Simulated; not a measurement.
Entries from a set of simulations; values are calculated unless marked as measured.

```xyz
14
Lattice="4.080 0.000 0.000 0.000 6.451 0.000 0.000 0.000 25.386" Properties=species:S:1:pos:R:3 subject="Simulated STM of Au(310)" method="plane-wave DFT, PBE-D3(BJ), built-in PAW; Tersoff-Hamann images (and 3 further levels or steps)" program="unnamed code" settings_of_one_run="cutoff 420 eV, 14×10×1 k-mesh, Fermi-Dirac occupations, smearing width 0.05 eV, surface Au(310), biases (-0.1, -0.5, -1, 0.1, 0.5, 1) V, heights (2.5, 4) Å, PAW set soft 2" cost="6 runs, 33 min in all on 4 threads of Arm Neoverse V1, shared host (the runs of this entry)" notes="The program’s warnings: xc potential rough in thin density. Windows of 0.1 eV or less hold few states of the mesh, so their images are sensitive to sampling. The in-plane cell was held at the value typed in, not relaxed. Spin-orbit coupling is left out, which matters for the bands of elements this heavy." work_function="5.05 eV" filled_states_sample_bias_minus_0p1_v_setpoint_the_mean_density_at_2p5_a="corrugation 0.97 Å, highest over Au" filled_states_sample_bias_minus_0p1_v_setpoint_the_mean_density_at_4_a="corrugation 0.60 Å, highest over Au" filled_states_sample_bias_minus_0p5_v_setpoint_the_mean_density_at_2p5_a="corrugation 0.87 Å, highest over Au" filled_states_sample_bias_minus_0p5_v_setpoint_the_mean_density_at_4_a="corrugation 0.54 Å, highest over Au" filled_states_sample_bias_minus_1_v_setpoint_the_mean_density_at_2p5_a="corrugation 0.93 Å, highest over Au" filled_states_sample_bias_minus_1_v_setpoint_the_mean_density_at_4_a="corrugation 0.53 Å, highest over Au" empty_states_sample_bias_plus_0p1_v_setpoint_the_mean_density_at_2p5_a="corrugation 1.1 Å, highest over Au" empty_states_sample_bias_plus_0p1_v_setpoint_the_mean_density_at_4_a="corrugation 0.78 Å, highest over Au" empty_states_sample_bias_plus_0p5_v_setpoint_the_mean_density_at_2p5_a="corrugation 1.2 Å, highest over Au" empty_states_sample_bias_plus_0p5_v_setpoint_the_mean_density_at_4_a="corrugation 0.75 Å, highest over Au" empty_states_sample_bias_plus_1_v_setpoint_the_mean_density_at_2p5_a="corrugation 1.2 Å, highest over Au" empty_states_sample_bias_plus_1_v_setpoint_the_mean_density_at_4_a="corrugation 0.69 Å, highest over Au"
Au    2.040    5.806    8.500
Au    0.000    1.290    9.145
Au    2.040    3.226    9.790
Au    0.000    5.161   10.435
Au    2.040    0.675   11.119
Au    0.000    2.620   11.766
Au    2.040    4.581   12.451
Au    0.000    0.033   13.114
Au    2.040    1.958   13.736
Au    0.000    3.877   14.352
Au    2.040    5.966   15.143
Au    0.000    1.377   15.874
Au    2.040    3.251   16.351
Au    0.000    5.135   16.857
```

[Logs are printed without paths, hosts, clocks, repeated set-up lines and the standing remarks that a program may print on its own settings, such as how far it seeks lower states.]

[Hosts, paths, dates, database ids (printed as entryN), source tags and the programs' standing remarks are cut or masked in the printed files.]
